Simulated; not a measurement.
Two G0W0 runs on WTe2/WTe2/WTe2 (multilayer of trigonal-prismatic sheets).

The cell holds 9 atoms: 3 W and 6 Te. Cell: a = 3.441 Å, b = 3.441 Å, c = 57.300 Å, α = 90.0°, β = 90.0°, γ = 120.0°. Regions: layer 1 (WTe2), 3 atoms (1 W and 2 Te); layer 2 (WTe2), 3 atoms (1 W and 2 Te); layer 3 (WTe2), 3 atoms (1 W and 2 Te). Vacuum lies along c.

```xyz
9
Lattice="3.4406 0.0000 0.0000 -1.7203 2.9796 0.0000 0.0000 0.0000 57.3000" Properties=species:S:1:pos:R:3
W     0.0000    1.9864   21.9581
Te    1.7203    0.9932   23.7863
Te    1.7203    0.9932   20.1332
W     1.7203    0.9932   28.6500
Te    0.0000    1.9864   30.4744
Te    0.0000    1.9864   26.8256
W     0.0000    1.9864   35.3419
Te    1.7203    0.9932   37.1668
Te    1.7203    0.9932   33.5137
```

The structure was relaxed with PBEsol-D3(BJ). The runs that relaxed it are not among those shown. Spin-orbit coupling is left out unless a run names it. PAW set soft_2, made with PBE.

The first (start PBEsol, 9×9×1 mesh, 781 empty bands, screening to 70 eV; 1 × NVIDIA H100 80GB HBM3 (shared by 6 runs) with 3 threads of AMD EPYC 7R13 (Zen 3), shared host) gave, on its mesh: starting gap 0.84 eV, G0W0 gap 1.12 eV, mean of 1 + 4πα/V (set by the cell height) 5.41, 3.4 min.

**Question.** The second changes empty bands from 781 to 312 and screening cutoff (eV) from 70.0 to 38. What does it give?

It gave: starting gap 0.84 eV, G0W0 gap 1.05 eV, mean of 1 + 4πα/V (set by the cell height) 5.47, 2.2 min. The G0W0 gap moves by −0.06 eV, +0.00 eV from the start and −0.06 eV from the correction. Σc changes by +0.37 eV at the valence top and +0.30 eV at the conduction bottom, and Σx − Vxc between them by +0.00 eV.

Limits: not at the basis limit; coarse mesh for a sheet; no spin-orbit coupling.

[Paths, hosts, dates, memory and timing lines, banners, echoed tables and standing remarks are left out of the program output.]

[Logs are printed without paths, hosts, clocks, repeated set-up lines and the standing remarks that a program may print on its own settings, such as how far it seeks lower states.]

[Runs of the session that timed out or met a known fault of the program may be left out.]

[Cells called generated may have been cut or substituted from an entry of the Crystallography Open Database or the Materials Project.]

[Hosts, paths, dates, database ids (printed as entryN), source tags and the programs' standing remarks are cut or masked in the printed files.]
